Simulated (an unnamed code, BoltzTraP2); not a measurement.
## Band extrema and thermoelectric coefficients of KCuBr2 (invented, alpha-NaFeO2 type)

Wanted: the gap, valleys, effective masses and constant-relaxation-time transport of KCuBr2 (invented, alpha-NaFeO2 type).

Main program and level: unnamed code; DFT PBEsol, scalar-relativistic, plane waves, PAW.

## (1) Starting point

It takes space group R-3m (No. 166, trigonal). The conventional cell has a = 4.292 Å, b = 4.292 Å, c = 21.027 Å, α = 90.00°, β = 90.00°, γ = 120.00°. K has 6 Br at 3.03 to 3.04 Å nearest. Nearest to Cu lie 6 Br at 3.03 to 3.04 Å. Nearest to Br lie 3 Cu at 3.03 to 3.04 Å and 3 K at 3.03 to 3.04 Å. Farther neighbours and most contacts between anions are not listed.

## (2) A first look on a coarse mesh

A cheap first run: it tells metal from semiconductor and sets the mesh and the occupations of what follows.

input.yaml

```yaml
crystal:
  lattice:
    - [2.146069, 1.239034, 7.009032]
    - [-2.146069, 1.239034, 7.009032]
    - [0.0, -2.478067, 7.009032]
  atoms:
    - { symbol: K, position: [1.0, 0.0, 0.0] }
    - { symbol: Cu, position: [0.5, 0.5, 0.5] }
    - { symbol: Br, position: [0.25, 0.25, 0.25] }
    - { symbol: Br, position: [0.75, 0.75, 0.75] }
kpoints:
  mp_grid: { grid: [6, 6, 6] }
hamiltonian:
  xc: pbesol
scf:
  occupations: { method: gaussian, width: 0.1 }
output:
  forces: true
  stress: true
  eigenvalues: true
```

Launch:

```
$ dft run input.yaml --threads 2 --pin off --max-ram 5120MiB --backend cpu --events-out ev --progress --plain --runs-dir out
```

Numbers of over 12 decimals in the logs are rounded to 6 here.

What it wrote:

```text
basis.fft_grid_basis auto: the FFT boxes are laid along the combinations [[1, 0, -1], [0, 1, -1], [0, 0, 1]] of the cell's own vectors, 4.292, 4.292 and 7.434 Å long. The dense box has 30×30×50 points. Along the cell's own vectors, as sized, it would have 50×50×50, 2.78 times as many. Of the 12 symmetry operations that the crystal satisfies within crystal.symmetry.tolerance (time reversal apart; of a slab, those that [...]
Engine: dft, x86_64-unknown-linux-gnu
Pseudopotentials: kind: paw
Pseudopotential: K, paw, valence charge 9, recommended cutoff 420 eV (normal), K.paw
Pseudopotential: Cu, paw, valence charge 19, recommended cutoff 420 eV (normal), Cu.paw
Pseudopotential: Br, paw, valence charge 7, recommended cutoff 420 eV (normal), Br.paw
Functional definition: PBEsol
  exchange = pbesol_x
  correlation = pbesol_c
Crystal: 4 atoms, lattice volume = 111.824 Å³
Basis set: ecut = 420 eV, 2171 PW (Γ), FFT grids on a1−a3, a2−a3, a3, exchange–correlation on 60×60×100 points (8 copies of the dense FFT grid, shifted against one another)
Bands: 26, of which v1, the nominal top of the filled ones, is band 21 counted from 1 (20 counted from 0)
Symmetry: 12 space group operations
Space group: R-3m (ITA 166), of the structure as read, at distance tolerance 4.8e-5 Å
k-points: 32 of 216
Non-local potential: K, projectors of the file, l = 0: 3, l = 1: 2, l = 2: 2
Non-local potential: Cu, projectors of the file, l = 0: 3, l = 1: 2, l = 2: 3, l = 3: 1
Non-local potential: Br, projectors of the file, l = 0: 2, l = 1: 2, l = 2: 2
PAW form: soft (Blöchl's): semilocal exchange-correlation on the pseudo side does not see the compensation charge
PAW frozen core: K, regenerated for the run's functional, and the local potential with it (the file was generated under x = pbe(κ = 0.804, μ = 0.219515), c = pbe(β = 0.066725))
PAW frozen core: Cu, regenerated for the run's functional, and the local potential with it (the file was generated under x = pbe(κ = 0.804, μ = 0.219515), c = pbe(β = 0.066725))
PAW frozen core: Br, regenerated for the run's functional, and the local potential with it (the file was generated under x = pbe(κ = 0.804, μ = 0.219515), c = pbe(β = 0.066725))
PAW one-centre angular grid: K, 110 points (default); XC on 64 Gauss nodes
PAW one-centre angular grid: Cu, 590 points (default); XC on 64 Gauss nodes
PAW one-centre angular grid: Br, 110 points (default); XC on 64 Gauss nodes
Initial density: superposition of atomic densities (neutral atoms: chi_scale 0, normalization atom), corrected by the library's trained network
Initial wavefunctions: pseudopotential atomic-orbital guess
Functional: x = pbesol(κ = 0.804, μ = 0.123457), c = pbesol(β = 0.046)
SCF iter   1: F=—  HF=-13580.242483 eV  |F-HF|=—  |Δ(HF+E_count)|=         —  Δρ=3.36e-3  dr2=2.20e-2  ethr=1.77e-3  ⟨swp⟩=7.2  Hψ=4075  notcnv=0
preconditioner: auto → Resta (q_TF=auto, 2.317 Å⁻¹)  ε∞=4.8  [insulator: Δε(μ)=1.112 eV  Ē_g=10.243 eV  σ=0.100 eV  W_gap=1.00  n_scr=28 (ndim 8)  ℏωp=19.9 eV  f_vac=0.042  D(μ)=0.00/eV (n_scr^D=0)  ε∞_Penn≈4.8]
SCF iter   2: F=—  HF=-13580.236925 eV  |F-HF|=—  |Δ(HF+E_count)|=   5.56e-3  Δρ=1.66e-3  dr2=5.58e-3  ethr=5.23e-5  ⟨swp⟩=2.2  Hψ=1489  notcnv=0
SCF iter   3: F=—  HF=-13580.236817 eV  |F-HF|=—  |Δ(HF+E_count)|=   1.08e-4  Δρ=2.55e-3  dr2=3.79e-3  ethr=1.33e-5  ⟨swp⟩=2.5  Hψ=1340  notcnv=0
automatic band count: iteration 3 solves 25 bands in place of 26: the levels show a gap, and the empty bands left out lie too high to hold charge; the band table lists the bands solved (type scf.n_extra_bands for more)
SCF iter   4: F=—  HF=-13580.235633 eV  |F-HF|=—  |Δ(HF+E_count)|=   1.18e-3  Δρ=3.90e-4  dr2=1.28e-4  ethr=9.02e-6  ⟨swp⟩=2.0  Hψ=1440  notcnv=0
SCF iter   5: F=—  HF=-13580.235712 eV  |F-HF|=—  |Δ(HF+E_count)|=   7.92e-5  Δρ=9.30e-5  dr2=1.21e-5  ethr=3.05e-7  ⟨swp⟩=2.1  Hψ=1221  notcnv=0
SCF iter   6: F=—  HF=-13580.235728 eV  |F-HF|=—  |Δ(HF+E_count)|=   1.63e-5  Δρ=2.38e-5  dr2=1.06e-6  ethr=2.88e-8  ⟨swp⟩=2.7  Hψ=1377  notcnv=0
SCF iter   7: F=—  HF=-13580.235729 eV  |F-HF|=—  |Δ(HF+E_count)|=   1.23e-6  Δρ=1.40e-5  dr2=1.69e-7  ethr=2.53e-9  ⟨swp⟩=2.0  Hψ=1152  notcnv=0
SCF iter   8: F=-13580.235729 eV  HF=-13580.235729 eV  |F-HF|=3.65e-9  |Δ(HF+E_count)|=   2.03e-7  Δρ=1.60e-6  dr2=3.77e-9  ethr=2.38e-10  ⟨swp⟩=5.7  Hψ=3395  notcnv=0
SCF 1 converged in 8 iterations: F = -13580.235729 eV  dr2 = 3.77e-9
  greatest PAW one-centre occupation: 1.000 electrons in one spin orbital (limit 2), on the Cu atom at site 1 (counted from 0), in its partial waves of l = 1
SCF converged after 8 iterations
Free energy (F): -13580.235729 eV
Harris-Foulkes:  -13580.235729 eV  (|F-HF|=3.65e-9)
Internal energy: -13580.235729 eV  (E = F + TS)
E sigma→0 (E₀):  -13580.235729 eV
Fermi energy:    4.867320 eV
--- Per-component energies (eV) ---
  E_band       = -666.690479
  E_kinetic    = 821.314698
  E_local      = -7249.128135  (includes V_loc(G=0)·N_el)
  E_nonlocal   = 573.387568
  E_hartree    = 3107.570282
  E_xc         = -740.646340
  E_vxc        = -480.252981  (∫ρ·V_xc dr)
  E_paw        = -6818.160316  (= ΣΔE_a)
  E_vpaw       = -547.154209  (= ΣTr[D̂ρ^β])
  E_aug_tail   = 0.000262  (compensation charges beyond the density's cutoff)
  E_ewald      = -3275.072376
  E_core_change = 0.498628  (= ΣΔE_core)
  E_smearing   = -0.000000  (= −TS)
  E_closure    = 0.000000  (closes the sum)
  Σ components = -13580.235729   (vs F -13580.235729, Δ=0.00e0)
--- Forces (eV/Å), atoms counted from 1 ---
  atom   1  K      0.00000000     0.00000000     0.00000000
  atom   2  Cu    -0.00000000     0.00000000    -0.00000000
  atom   3  Br    -0.00000000    -0.00000003    -1.42575966
  atom   4  Br     0.00000000     0.00000003     1.42575966
  max |Σ_I F_I| component: 4.44e-16 eV/Å
--- Stress (GPa, compression-positive) ---
       -1.441191       0.000000       0.000000
        0.000000      -1.441191      -0.000000
        0.000000      -0.000000      -2.435845
  P = ⅓ Tr σ = -1.7727 GPa (-17.727 kbar)
--- Band table (eV; the first three rows and the last of 32) ---
  k-point 0: bands = [... 17 lower, 3.9245, 3.9293, 4.2243, 4.2243, 5.3907, 8.4418, 10.7909, 10.9251]
  k-point 1: bands = [... 17 lower, 3.9709, 3.9870, 4.2315, 4.2511, 6.0609, 8.9017, 9.9473, 10.5767]
  k-point 2: bands = [... 17 lower, 4.0122, 4.0376, 4.2446, 4.2679, 6.6844, 8.9350, 10.0788, 10.6421]
  k-point 31: bands = [... 17 lower, 3.9270, 3.9270, 4.3144, 4.3144, 6.4510, 7.9616, 10.4195, 10.4951]
```

It took 1.5 s on 2 threads of Intel Xeon 6975P-C (Granite Rapids), shared host; peak memory 0.47 GiB.

This step gave:

| Property | Result |
| --- | --- |
| free energy | -13580.2357 eV |
| pressure | -1.773 GPa |
| energy per atom | -3395.0589 eV |
| volume per atom | 27.96 Å³ |
| VBM k | 0, -0.5, -0.5 |
| CBM k | 0, 0, 0 |
| gap on the ground-state mesh | 1.075 eV |
| direct gap on the ground-state mesh | 1.166 eV |

Force by atom:

```csv
atom,x (eV/Å),y (eV/Å),z (eV/Å),size
K1,0.00,0.00,0.00,0.00
Cu2,0.00,0.00,0.00,0.00
Br3,0.00,0.00,-1.43,1.43
Br4,0.00,0.00,1.43,1.43
```

The cell starts stretched (-1.8 GPa), and the mesh shows a gap of 1.08 eV.

## (3) Rough relaxation

The start is far from rest, so a rough relaxation on the coarse mesh comes first.

input.yaml, as its differences from that of step 2:

```diff
@@ -20 +20,6 @@
   eigenvalues: true
+relax:
+  adjacent_minimum: "off"
+  f_tol: 0.05
+  max_steps: 80
+  cell: { stress_tol: 0.5 }
```

What it wrote:

```text
[...]
Crystal: 4 atoms, lattice volume = 111.824 Å³
Basis set: ecut = 420 eV, 2171 PW (Γ), FFT grids on a1−a3, a2−a3, a3, exchange–correlation on 60×60×100 points (8 copies of the dense FFT grid, shifted against one another)
Bands: 26, of which v1, the nominal top of the filled ones, is band 21 counted from 1 (20 counted from 0)
Symmetry: 12 space group operations
[...]
k-points: 32 of 216
[...]
SCF iter   1: F=—  HF=-13580.242483 eV  |F-HF|=—  |Δ(HF+E_count)|=         —  Δρ=3.36e-3  dr2=2.20e-2  ethr=1.77e-3  ⟨swp⟩=7.2  Hψ=4075  notcnv=0
[...]
SCF iter   8: F=-13580.235729 eV  HF=-13580.235729 eV  |F-HF|=3.64e-9  |Δ(HF+E_count)|=   2.03e-7  Δρ=1.60e-6  dr2=3.80e-9  ethr=2.38e-10  ⟨swp⟩=9.2  Hψ=3773  notcnv=0
SCF 1 converged in 8 iterations: F = -13580.235729 eV  dr2 = 3.80e-9
[...]
relax step   1: F+E_penalty+E_count = -13580.23572945 eV  Δ(F+E_penalty+E_count) = +0.000e0 eV  max|allowed force component| = 1.426e0 eV/Å  Δτ_max = 0.0000 Å  P = -1.773 GPa  Ω = 111.824 Å³  (8 SCF iters, dr2 threshold 1.00e-7 eV, accepted)
Crystal: 4 atoms, lattice volume = 109.363 Å³
Basis set: ecut = 420 eV, 2135 PW (Γ), FFT grids on a1−a3, a2−a3, a3, exchange–correlation on 60×60×100 points (8 copies of the dense FFT grid, shifted against one another)
[...]
iter 1 solved again at ethr=1.33e-4 eV; its pass at ethr=3.10e-3 eV (dr2=5.58e-2 eV) is discarded
[...]
SCF iter   7: F=-13580.724823 eV  HF=-13580.724823 eV  |F-HF|=3.24e-8  |Δ(HF+E_count)|=   5.61e-7  Δρ=9.53e-6  dr2=8.39e-8  ethr=9.52e-10  ⟨swp⟩=9.1  Hψ=3894  notcnv=0
SCF 2 converged in 7 iterations: F = -13580.724823 eV  dr2 = 8.39e-8
relax step   2: F+E_penalty+E_count = -13580.72482295 eV  Δ(F+E_penalty+E_count) = -4.891e-1 eV  max|allowed force component| = 8.939e-1 eV/Å  Δτ_max = 0.1950 Å  P = -2.427 GPa  Ω = 109.363 Å³  energy of the carried Pulay correction = +4.051e-4 eV  (7 SCF iters, dr2 threshold 4.00e-7 eV, accepted)
Crystal: 4 atoms, lattice volume = 102.393 Å³
Basis set: ecut = 420 eV, 1961 PW (Γ), FFT grids on a1−a3, a2−a3, a3, exchange–correlation on 60×60×100 points (8 copies of the dense FFT grid, shifted against one another)
[...]
SCF iter   8: F=-13581.022210 eV  HF=-13581.022210 eV  |F-HF|=2.38e-9  |Δ(HF+E_count)|=   3.63e-8  Δρ=5.22e-6  dr2=2.20e-8  ethr=9.52e-10  ⟨swp⟩=5.3  Hψ=3182  notcnv=0
SCF 3 converged in 8 iterations: F = -13581.022210 eV  dr2 = 2.20e-8
[...]
relax step   3: F+E_penalty+E_count = -13581.02221009 eV  Δ(F+E_penalty+E_count) = -2.974e-1 eV  max|allowed force component| = 1.033e-1 eV/Å  Δτ_max = 0.1987 Å  P = -0.921 GPa  Ω = 102.393 Å³  energy of the carried Pulay correction = +1.603e-3 eV  (8 SCF iters, dr2 threshold 4.00e-7 eV, accepted)
[...]
relax step   4: F+E_penalty+E_count = -13581.03540263 eV  Δ(F+E_penalty+E_count) = -1.319e-2 eV  max|allowed force component| = 1.461e-1 eV/Å  Δτ_max = 0.0387 Å  P = +0.175 GPa  Ω = 99.494 Å³  energy of the carried Pulay correction = +2.125e-3 eV  (6 SCF iters, dr2 threshold 4.00e-7 eV, accepted)
[...]
relax step   5: F+E_penalty+E_count = -13581.04009937 eV  Δ(F+E_penalty+E_count) = -4.697e-3 eV  max|allowed force component| = 5.244e-2 eV/Å  Δτ_max = 0.0158 Å  P = +0.106 GPa  Ω = 99.412 Å³  energy of the carried Pulay correction = +2.140e-3 eV  (5 SCF iters, dr2 threshold 4.00e-7 eV, accepted)
[...]
relax step   6: F+E_penalty+E_count = -13581.04082008 eV  Δ(F+E_penalty+E_count) = -7.207e-4 eV  max|allowed force component| = 1.098e-3 eV/Å  Δτ_max = 0.0088 Å  P = +0.022 GPa  Ω = 99.511 Å³  energy of the carried Pulay correction = +2.121e-3 eV  (5 SCF iters, dr2 threshold 1.72e-7 eV, accepted)
[...]
SCF iter   5: F=-13581.038449 eV  HF=-13581.038449 eV  |F-HF|=2.53e-9  |Δ(HF+E_count)|=   9.55e-8  Δρ=2.66e-6  dr2=1.71e-9  ethr=9.52e-12  ⟨swp⟩=4.6  Hψ=3731  notcnv=0
SCF 7 converged in 5 iterations: F = -13581.038449 eV  dr2 = 1.71e-9
relax step   7: F+E_penalty+E_count = -13581.03844856 eV  Δ(F+E_penalty+E_count) = +2.372e-3 eV  max|allowed force component| = 9.467e-4 eV/Å  Δτ_max = 0.0000 Å  P = +0.025 GPa  Ω = 99.511 Å³  stress off target by 5.75e-2 GPa  SCF on the basis re-selected at this cell (its energy is not comparable with the rows above)  (5 SCF iters)
basis re-selected at this cell: Δ(F+E_penalty+E_count) = +2.372e-3 eV, ΔP = +0.004 GPa vs the last step (what re-selecting the basis moved, of the pressure what is left beyond the Pulay correction that the steps carried, after the strain that the cell walked since its last selection, with what the two solves' SCF thresholds leave and, on support functions, any second-order correction that the steps lacked; it is no m [...]
SCF converged after 5 iterations
Free energy (F): -13581.038449 eV
[...]
Internal energy: -13581.038449 eV  (E = F + TS)
E sigma→0 (E₀):  -13581.038449 eV
Fermi energy:    6.890460 eV
[...]
--- Forces (eV/Å), atoms counted from 1 ---
  atom   1  K      0.00000000     0.00000000    -0.00000000
  atom   2  Cu    -0.00000000     0.00000000    -0.00000000
  atom   3  Br     0.00000000    -0.00000000    -0.00094674
  atom   4  Br     0.00000000     0.00000000     0.00094674
  max |Σ_I F_I| component: 6.38e-30 eV/Å
--- Stress (GPa, compression-positive) ---
        0.009402       0.000000      -0.000000
        0.000000       0.009402       0.000000
       -0.000000       0.000000       0.057480
  P = ⅓ Tr σ = 0.0254 GPa (0.254 kbar)
--- Band table (eV; the first three rows and the last of 32) ---
  k-point 0: bands = [... 17 lower, 5.2707, 5.4119, 6.2084, 6.2084, 7.4912, 9.7759, 10.7224, 12.2750, ... 1 higher]
  k-point 1: bands = [... 17 lower, 5.3796, 5.4929, 5.9960, 6.1661, 8.4643, 10.3416, 10.7055, 11.6534, ... 1 higher]
  k-point 2: bands = [... 17 lower, 5.4275, 5.4665, 5.9213, 6.1774, 9.3696, 10.1802, 10.6830, 12.2216, ... 1 higher]
  k-point 31: bands = [... 17 lower, 5.2737, 5.4100, 6.2825, 6.2825, 8.7570, 9.5635, 9.9457, 11.8256, ... 1 higher]
--- Relaxed structure (6 steps of the walk, 6 accepted, 1 SCFs on fresh bases) ---
  F+E_penalty+E_count = -13581.03844856 eV   max|allowed force component| = 9.467e-4 eV/Å   (the final SCF, on the basis selected at the relaxed cell)
  cell:  # Å, volume = 99.5111 Å³
    - [2.033700, 1.174157, 6.945555]
    - [-2.033700, 1.174157, 6.945555]
    - [-1.593069874937423e-17, -2.348314, 6.945555]
  atoms:
    - { symbol: K, position: [1.0, -5.551115123125783e-17, -5.551115123125783e-17] }
    - { symbol: Cu, position: [0.500000, 0.500000, 0.500000] }
    - { symbol: Br, position: [0.230604, 0.230604, 0.230604] }
    - { symbol: Br, position: [0.769396, 0.769396, 0.769396] }
```

Wall time 11 s (2 threads); peak memory 0.48 GiB; 20 s of CPU time.

Relaxation path:

```csv
step,energy less that of the first step (eV),largest force component (eV/Å),pressure (GPa),volume (Å³)
1,0.0000,1.4258,-1.77,111.82
2,-0.4891,0.8939,-2.43,109.36
3,-0.7865,0.1033,-0.92,102.39
4,-0.7997,0.1461,0.17,99.49
5,-0.8044,0.0524,0.11,99.41
6,-0.8051,0.0011,0.02,99.51
7*,-0.8027,0.0009,0.03,99.51
```

Relaxation steps marked * repeat the geometry before them on a plane-wave basis chosen anew for their cell, so energy and pressure can jump there.

The run keeps the 12 symmetry operations that it works with, so distortions that break them were not tested.

```csv
"conventional cell, symmetrised",before,after,change
a (Å),4.292,4.067,-5.2 %
b (Å),4.292,4.067,-5.2 %
c (Å),21.027,20.837,-0.9 %
volume (Å³/atom),27.96,24.88,-11.0 %
```

The atoms that moved most (Å, as changes of fractional coordinates times the final cell):

```csv
atom,dx,dy,dz,length
Br3,0.000,0.000,-0.404,0.404
Br4,0.000,0.000,0.404,0.404
```

The relaxed structure:

```xyz
4
Lattice="2.0337 1.1742 6.9456 -2.0337 1.1742 6.9456 0.0000 -2.3483 6.9456" Properties=species:S:1:pos:R:3 pbc="T T T"
K     2.0337    1.1742    6.9456
Cu    0.0000    0.0000   10.4183
Br    0.0000    0.0000    4.8050
Br    0.0000    0.0000   16.0316
```

This step gave:

```yaml
free_energy: -13581.0384 eV
pressure: 0.02543 GPa
energy_per_atom: -3395.2596 eV
volume_per_atom: 24.88 Å³
vbm_k: -0.5, -0.5, -0.5
gap_on_the_ground_state_mesh: 1.209 eV
direct_gap_on_the_ground_state_mesh: 1.283 eV
```

The relaxation ends with a largest force component of 9.5e-4 eV/Å and a pressure of 0.03 GPa.

## (4) Relaxation

Gaps and masses hang on the geometry, which is therefore relaxed at this level first.

input.yaml

```yaml
crystal:
  lattice:
    - [2.0337001398, 1.1741574883, 6.945554612]
    - [-2.0337001398, 1.1741574883, 6.945554612]
    - [0.0, -2.3483144811, 6.9455546958]
  atoms:
    - { symbol: K, position: [1.0, 0.0, 0.0] }
    - { symbol: Cu, position: [0.5, 0.5, 0.5] }
    - { symbol: Br, position: [0.2306040307, 0.2306040307, 0.2306040307] }
    - { symbol: Br, position: [0.7693959693, 0.7693959693, 0.7693959693] }
kpoints:
  mp_grid: { grid: [9, 9, 9] }
hamiltonian:
  xc: pbesol
scf:
  occupations: { method: gaussian, width: 0.02 }
output:
  forces: true
  stress: true
  eigenvalues: true
relax:
  adjacent_minimum: "off"
  f_tol: 0.005
  max_steps: 80
  cell: { stress_tol: 0.05 }
```

What it wrote:

```text
[...]
Crystal: 4 atoms, lattice volume = 99.511 Å³
Basis set: ecut = 420 eV, 1955 PW (Γ), FFT grids on a1−a3, a2−a3, a3, exchange–correlation on 60×60×100 points (8 copies of the dense FFT grid, shifted against one another)
Bands: 26, of which v1, the nominal top of the filled ones, is band 21 counted from 1 (20 counted from 0)
Symmetry: 12 space group operations
[...]
--- Relaxed structure (2 steps of the walk, 2 accepted, 1 SCFs on fresh bases) ---
[...]
cell:  # Å, volume = 99.5647 Å³
    - [2.033307, 1.173930, 6.951984]
    - [-2.033307, 1.173930, 6.951984]
    - [0, -2.347860, 6.951985]
  atoms:
    - { symbol: K, position: [1.0, 0.0, 0.0] }
    - { symbol: Cu, position: [0.500000, 0.500000, 0.5] }
    - { symbol: Br, position: [0.230603, 0.230603, 0.230603] }
    - { symbol: Br, position: [0.769397, 0.769397, 0.769397] }
[key lines of the parts left out:]
SCF converged after 5 iterations
Free energy (F): -13581.038888 eV
Fermi energy:    6.880394 eV
P = ⅓ Tr σ = 0.0021 GPa (0.021 kbar)
```

It took 9.3 s on 2 threads; peak memory 0.57 GiB.

Relaxation path:

```csv
step,energy less that of the first step (eV),largest force component (eV/Å),pressure (GPa),volume (Å³)
1,0.0000,0.0014,0.02,99.51
2,0.0000,0.0023,0.00,99.56
3*,0.0000,0.0023,0.00,99.56
```

Relaxation steps marked * repeat the geometry before them on a plane-wave basis chosen anew for their cell, so energy and pressure can jump there.

The run keeps the 12 symmetry operations that it works with, so distortions that break them were not tested.

```csv
"conventional cell, symmetrised",before,after,change
a (Å),4.067,4.067,-0.0 %
b (Å),4.067,4.067,-0.0 %
c (Å),20.837,20.856,+0.1 %
volume (Å³/atom),24.88,24.89,+0.1 %
```

Numbers from this step:

```yaml
free_energy: -13581.0389 eV
pressure: 0.002062 GPa
energy_per_atom: -3395.2597 eV
volume_per_atom: 24.89 Å³
vbm_k: 0.4444, 0.4444, 0.4444
direct_gap_on_the_ground_state_mesh: 1.280 eV
```

The cell grew by 0.1 % in volume.

[end of part 1 of 3]

[Launcher and loader lines and one remark on files are left out of these logs.]

[Logs are printed without paths, hosts, clocks, repeated set-up lines and the standing remarks that a program may print on its own settings, such as how far it seeks lower states.]

[Hosts, paths, dates, database ids (printed as entryN), source tags and the programs' standing remarks are cut or masked in the printed files.]
